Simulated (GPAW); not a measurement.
## BN in line between two Zr chains: current against bias, fitted and tested on a withheld row

System: BN in line between two Zr chains, 12 Zr, 1 B and 1 N in the cell. Cell as run: a = 9.000, b = 9.000, c = 33.697 Å, angles 90.0, 90.0, 90.0°, 14 atoms. From the study “Ballistic transport through BN in line between two Zr chains, cheap and dear”.

Method: GPAW LCAO, PAW setups; Landauer transmission from Green's functions with principal layers (ASE), zero bias; GPAW LCAO, PAW setups; Landauer transmission from Green's functions with principal layers (ASE), zero bias (GPAW 26.7.0). Settings shared by all rows: DZP basis, PBE, grid spacing 0.18 Å, smearing width 0.1 eV, energies (-2, 2, 0.05) eV, broadening 0.0001 eV, 1×1×3 SCF mesh, 11 k-points along the leads, period 10.4 Å, temperature 77 K. The geometry was built from estimated bond lengths and not relaxed, so the numbers describe this model structure. The run had no spin polarisation, so a magnetic state, which chains and small molecules with open shells often have, wasn't tested. The currents use the zero-bias T(E) throughout, which holds only while the bias is small against the distance to the nearest feature.

Current through one cell, from the zero-bias transmission. not self-consistent under bias; the bias window is split evenly.

Computed values, one withheld:

```csv
bias (V),current (μA)
0.1,11.6
0.2,23.2
0.5,?
1,111.9
1.5,162.8
2,210.3
```

Fit the rows given and predict the current at bias = 0.5 V.

**Law.** With a transmission fixed at zero bias and a window split evenly, the current is odd in the bias: the first term is the conductance and the next ones follow the change of the transmission across the window. In symbols, I = c1 V + c3 V³ + c5 V⁵, with current in μA.

**Fit.** Least squares on 5 rows gives c1 = 115.415, c3 = -3.7209 and c5 = 0.28886.

```csv
bias (V),computed,fit,computed − fit
0.1,11.6,11.54,0.06
0.2,23.2,23.05,0.15
1,111.9,111.98,-0.08
1.5,162.8,162.76,0.04
2,210.3,210.31,-0.01
```

In this fit the linear term is a conductance of 1.49 G₀ (G₀ = 77.48 μS).

**Prediction.** At bias = 0.5 V the law predicts 57.25 μA. The computed value is 57.5 μA, 0.25 above the prediction (0.4 % of it). The row lies between fitted rows, so this is an interpolation. The miss is 3 times the rms residual of the fit, 0.08.

Measured cost: 4.6 min on 1 thread of Arm Neoverse V1, shared host (GPAW, transmission, PBE, LCAO, Zr12BN, 14 atoms, k-mesh 1×1×3, basis dzp, transverse mesh 1×1).

[Logs are printed without paths, hosts, clocks, repeated set-up lines and the standing remarks that a program may print on its own settings, such as how far it seeks lower states.]

[Hosts, paths, dates, database ids (printed as entryN), source tags and the programs' standing remarks are cut or masked in the printed files.]
